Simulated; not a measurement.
Records of electronic-structure calculations.

```
Lattice dynamics of TiSi (model cell, started as zinc blende)
1.0
     0.00000    2.86037    2.86037
     2.86037    0.00000    2.86037
     2.86037    2.86037    0.00000
Ti Si
1 1
Direct
  0.00000 0.00000 0.00000
  0.25000 0.25000 0.25000
# method: DFT PBEsol, scalar-relativistic, plane waves, PAW
# program: unnamed code
# settings of one run: cutoff 420 eV, 12×12×12 k-mesh, 4×4×4 q-mesh, Gaussian occupations, smearing width 0.1 eV
# cost: 5 runs, 3.4 min in all on 4 threads of Arm Neoverse V2, shared host (the runs of this entry)
# notes: The structure was built from a prototype and need not be the compound’s stable phase. The program’s warnings: eigensolver not converged, phonon interpolation lacks quadrupole term and vibrations at or below zero. With no gap, or one that is small against the smearing, the frequencies hang on the k mesh and the smearing, most of all near Kohn anomalies. The program warns that the interpolation holds no quadrupole term, so branches close to Γ can be off in this crystal. A phonon run warned that its eigensolver left some bands unconverged in a pass. The starting cell was built on a prototype and not taken from a measurement, so the phase need not exist. [rest of the remark cut]
# space group after relaxation (within 0.01 Å): F-43m
# volume per atom: 23.4 Å³
# gap on the k-mesh: 0.0424 eV
# highest optical mode at the zone centre (no LO-TO term): 324 cm⁻¹
# lowest optical zone-centre mode: 324 cm⁻¹
# lowest mode on the q mesh (acoustic modes at Γ apart): -101 cm⁻¹
# highest frequency on the path or at a solved wavevector: 364 cm⁻¹
# imaginary modes on the 4×4×4 q mesh: yes
```

[Logs are printed without paths, hosts, clocks, repeated set-up lines and the standing remarks that a program may print on its own settings, such as how far it seeks lower states.]

[Hosts, paths, dates, database ids (printed as entryN), source tags and the programs' standing remarks are cut or masked in the printed files.]
